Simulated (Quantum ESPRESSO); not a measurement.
# Carriers in ZnS (2H polytype, cell built by hand), part 4 of 7

Wanted: the gap, valleys, effective masses and constant-relaxation-time transport of ZnS (2H polytype, cell built by hand).

Quantum ESPRESSO 7.5; DFT PBEsol, scalar-relativistic, plane waves, GBRV ultrasoft pseudopotentials.

So far, gap on the ground-state mesh (eV): step 2 (a first look on a coarse mesh) 2.04; step 3 (relaxation) 2.16; step 4 (ground state) 2.16. The relaxed cell has a = 3.778, c = 6.201 Å (conventional setting).

### 5. Band mesh and path

A mesh of 18×18×8 points at fixed density shows where the extrema lie and feeds the interpolation.

Input file nscf.in:

```
 &control
  verbosity = 'high'
    calculation='nscf',
    prefix='x',
    outdir='./tmp',
    pseudo_dir='./pseudo',
 /
 &system
  nbnd = 36
    ibrav=0,
    nat=4,
    ntyp=2,
    ecutwfc=45.0,
    ecutrho=270.0,
    occupations='fixed',
 /
 &electrons
  diago_full_acc = .true.
  diago_thr_init = 1.0d-9
    conv_thr=1.0d-12,
    mixing_beta=0.7,
    electron_maxstep=100,
 /
ATOMIC_SPECIES
 Zn     65.3800  Zn.upf
 S      32.0600  S.upf
CELL_PARAMETERS angstrom
     3.777874312    0.000000000    0.000000000
    -1.888937156    3.271735126    0.000000000
     0.000000000    0.000000000    6.201230615
ATOMIC_POSITIONS crystal
 Zn     0.333333333   0.666666667   0.000432228
 Zn     0.666666667   0.333333333   0.500432228
 S      0.333333333   0.666666667   0.374567772
 S      0.666666667   0.333333333   0.874567772
K_POINTS automatic
 18 18 8 0 0 0
```

Launch:

```sh
> OMP_NUM_THREADS=1 mpirun -n 4 pw.x -nk 4 -in nscf.in > nscf.out
```

What it wrote:

```text
[banner, memory and clock lines left out]
Program PWSCF v.7.5

     Atomic positions and unit cell read from directory:
     ./tmp/x.save/

     Message from routine setup:
     using ibrav=0 with symmetry is DISCOURAGED, use correct ibrav instead

     G-vector sticks info

     bravais-lattice index     =            0
     lattice parameter (alat)  =       7.1391  a.u.
     unit-cell volume          =     517.2496 (a.u.)^3
     number of atoms/cell      =            4
     number of atomic types    =            2
     number of electrons       =        52.00
     number of Kohn-Sham states=           36
     kinetic-energy cutoff     =      45.0000  Ry
     charge density cutoff     =     270.0000  Ry
     Exchange-correlation= SLA  PW   PSX  PSC
                           (   1   4  10   8   0   0   0)

     celldm(1)=   7.139148  celldm(2)=   0.000000  celldm(3)=   0.000000
     celldm(4)=   0.000000  celldm(5)=   0.000000  celldm(6)=   0.000000

     crystal axes: (cart. coord. in units of alat)
               a(1) = (   1.000000   0.000000   0.000000 )
               a(2) = (  -0.500000   0.866025   0.000000 )
               a(3) = (   0.000000   0.000000   1.641460 )

     reciprocal axes: (cart. coord. in units 2 pi/alat)
               b(1) = (  1.000000  0.577350 -0.000000 )
               b(2) = (  0.000000  1.154701  0.000000 )
               b(3) = (  0.000000 -0.000000  0.609214 )

     PseudoPot. # 1 for Zn read from file:
     ./pseudo/Zn.upf
     Pseudo is Ultrasoft, Zval = 20.0
     Using radial grid of  943 points,  6 beta functions with:
                l(1) =   0
                l(2) =   0
                l(3) =   1
                l(4) =   1
                l(5) =   2
                l(6) =   2
     Q(r) pseudized with  8 coefficients,  rinner =    1.100   1.100   1.100
                                                       1.100   1.100

     PseudoPot. # 2 for S  read from file:
     ./pseudo/S.upf
     Pseudo is Ultrasoft + core correction, Zval =  6.0
     Using radial grid of  907 points,  6 beta functions with:
                l(1) =   0
                l(2) =   0
                l(3) =   1
                l(4) =   1
                l(5) =   2
                l(6) =   2
     Q(r) pseudized with  8 coefficients,  rinner =    1.300   1.300   1.300
                                                       1.300   1.300

     atomic species   valence    mass     pseudopotential
     Zn               20.00    65.38000     Zn( 1.00)
     S                 6.00    32.06000     S ( 1.00)

     12 Sym. Ops. (no inversion) found ( 6 have fractional translation)

   Cartesian axes

     site n.     atom                  positions (alat units)
         1        Zn     tau(   1) = (  -0.0000000   0.5773503   0.0007095  )
         2        Zn     tau(   2) = (   0.5000000   0.2886751   0.8214396  )
         3        S      tau(   3) = (  -0.0000000   0.5773503   0.6148381  )
         4        S      tau(   4) = (   0.5000000   0.2886751   1.4355683  )

   Crystallographic axes

     site n.     atom                  positions (cryst. coord.)
         1        Zn     tau(   1) = (  0.3333333  0.6666667  0.0004322  )
         2        Zn     tau(   2) = (  0.6666667  0.3333333  0.5004322  )
         3        S      tau(   3) = (  0.3333333  0.6666667  0.3745678  )
         4        S      tau(   4) = (  0.6666667  0.3333333  0.8745678  )

     number of k points=   185
                       cart. coord. in units 2pi/alat
        k(    1) = (   0.0000000   0.0000000   0.0000000), wk =   0.0007716
        k(    2) = (   0.0000000   0.0000000   0.0761517), wk =   0.0015432
        k(    3) = (   0.0000000   0.0000000   0.1523034), wk =   0.0015432
        k(    4) = (   0.0000000   0.0000000   0.2284551), wk =   0.0015432
        k(    5) = (   0.0000000   0.0000000  -0.3046068), wk =   0.0007716
        k(    6) = (   0.0000000   0.0641500   0.0000000), wk =   0.0046296
        [...]

                       cryst. coord.
        k(    1) = (   0.0000000   0.0000000   0.0000000), wk =   0.0007716
        k(    2) = (   0.0000000   0.0000000   0.1250000), wk =   0.0015432
        k(    3) = (   0.0000000   0.0000000   0.2500000), wk =   0.0015432
        k(    4) = (   0.0000000   0.0000000   0.3750000), wk =   0.0015432
        k(    5) = (   0.0000000   0.0000000  -0.5000000), wk =   0.0007716
        k(    6) = (   0.0000000   0.0555556   0.0000000), wk =   0.0046296
        [...]

     Dense  grid:    38719 G-vectors     FFT dimensions: (  40,  40,  64)

     Smooth grid:    21171 G-vectors     FFT dimensions: (  32,  32,  54)

     Dynamical RAM for                 wfc:       1.45 MB

     Dynamical RAM for     wfc (w. buffer):       1.45 MB

     Dynamical RAM for           str. fact:       1.18 MB

     Dynamical RAM for           local pot:       0.00 MB

     Dynamical RAM for          nlocal pot:       2.90 MB

     Dynamical RAM for                qrad:       2.64 MB

     Dynamical RAM for          rho,v,vnew:       4.12 MB

     Dynamical RAM for           G-vectors:       2.38 MB

     Dynamical RAM for          h,s,v(r/c):       0.24 MB

     Dynamical RAM for          <psi|beta>:       0.04 MB

     Dynamical RAM for                 psi:       2.90 MB

     Dynamical RAM for                hpsi:       2.90 MB

     Dynamical RAM for                spsi:       2.90 MB

     Dynamical RAM for      wfcinit/wfcrot:       2.93 MB

     Dynamical RAM for           addusdens:      28.21 MB

     The potential is recalculated from file :
     ./tmp/x.save/charge-density

     Starting wfcs are   34 randomized atomic wfcs +    2 random wfcs

     Band Structure Calculation
     Davidson diagonalization with overlap

     Computing kpt #:     1  of    47 on this pool

     Computing kpt #:     2  of    47 on this pool

     Computing kpt #:     3  of    47 on this pool

     Computing kpt #:     4  of    47 on this pool

     Computing kpt #:     5  of    47 on this pool

     Computing kpt #:     6  of    47 on this pool

     Computing kpt #:     7  of    47 on this pool

     Computing kpt #:     8  of    47 on this pool

     Computing kpt #:     9  of    47 on this pool

     Computing kpt #:    10  of    47 on this pool

     Computing kpt #:    11  of    47 on this pool

     Computing kpt #:    12  of    47 on this pool

     Computing kpt #:    13  of    47 on this pool

     Computing kpt #:    14  of    47 on this pool

     Computing kpt #:    15  of    47 on this pool

     Computing kpt #:    16  of    47 on this pool

[...]
Computing kpt #:    40  of    47 on this pool

     Computing kpt #:    41  of    47 on this pool

     Computing kpt #:    42  of    47 on this pool

     Computing kpt #:    43  of    47 on this pool

     Computing kpt #:    44  of    47 on this pool

     Computing kpt #:    45  of    47 on this pool

     Computing kpt #:    46  of    47 on this pool

     Computing kpt #:    47  of    47 on this pool

     ethr =  1.00E-09,  avg # of iterations = 30.7

     End of band structure calculation

          k = 0.0000 0.0000 0.0000 (  2671 PWs)   bands (ev):

  -117.5945-117.5945 -71.9241 -71.9241 -71.9240 -71.9240 -71.9234 -71.9232
    -6.3100  -5.3046   0.5818   0.5987   0.5987   0.6853   0.6853   1.0703
     1.0703   1.1544   1.1544   1.2926   1.5141   6.1410   6.1410   6.9943
     7.0848   7.0848   9.2494  10.1089  13.2548  13.2548  13.5021  14.6658
    14.6658  16.2804  16.9566  16.9566

          k = 0.0000 0.0000 0.0762 (  2653 PWs)   bands (ev):

  -117.5945-117.5945 -71.9240 -71.9240 -71.9239 -71.9239 -71.9234 -71.9231
    -6.2777  -5.3508   0.5783   0.6008   0.6008   0.6807   0.6807   1.0263
     1.0745   1.0745   1.1522   1.1522   1.9164   6.1738   6.1738   6.6244
     7.0452   7.0452   9.5776  10.1487  13.2764  13.2764  13.3871  14.5627
    14.5627  16.0303  17.1074  17.1074

          k = 0.0000 0.0000 0.1523 (  2647 PWs)   bands (ev):

  -117.5945-117.5945 -71.9240 -71.9240 -71.9240 -71.9240 -71.9232 -71.9232
    -6.1839  -5.4779   0.5709   0.6073   0.6073   0.6683   0.6683   0.7941
     1.0859   1.0859   1.1456   1.1456   2.5402   5.8537   6.2684   6.2684
     6.9342   6.9342  10.1691  10.2636  13.2004  13.3508  13.3508  14.3074
    14.3074  15.4004  17.5380  17.5380

          k = 0.0000 0.0000 0.2285 (  2665 PWs)   bands (ev):

  -117.5945-117.5945 -71.9241 -71.9241 -71.9240 -71.9240 -71.9233 -71.9232
    -6.0374  -5.6572   0.5698   0.6183   0.6183   0.6512   0.6512   0.6574
     1.1018   1.1018   1.1342   1.1342   3.2815   4.9814   6.4132   6.4132
     6.7730   6.7730  10.4327  10.5610  13.2846  13.4953  13.4953  14.0003
    14.0003  14.5988  18.1920  18.1920

     [... levels at further points cut ...]
          k = 0.3333 0.5774-0.3046 (  2634 PWs)   bands (ev):

  -117.5945-117.5945 -71.9240 -71.9240 -71.9240 -71.9240 -71.9232 -71.9232
    -5.0364  -5.0364   0.7143   0.7143   0.7612   0.7612   0.9866   0.9866
     1.0695   1.0695   1.4681   1.4681   2.1630   2.1630   3.8652   3.8652
     5.6521   5.6521  11.4897  11.4897  13.2468  13.2468  14.4292  14.4292
    16.6409  16.6409  17.3870  17.3870

     highest occupied, lowest unoccupied level (ev):     7.0848    9.2494

     XML data file, pseudopotentials, collected wavefunctions
```

The job ended after 48 s (4 MPI ranks of Intel Xeon at 2.70GHz, shared host; peak memory 0.09 GiB).

This step gave:

```yaml
gap_on_the_band_mesh: 2.165 eV
```

[end of part 4 of 7]

[Launcher and loader lines and one remark on files are left out of these logs.]

[Logs are printed without paths, hosts, clocks, repeated set-up lines and the standing remarks that a program may print on its own settings, such as how far it seeks lower states.]

[Hosts, paths, dates, database ids (printed as entryN), source tags and the programs' standing remarks are cut or masked in the printed files.]
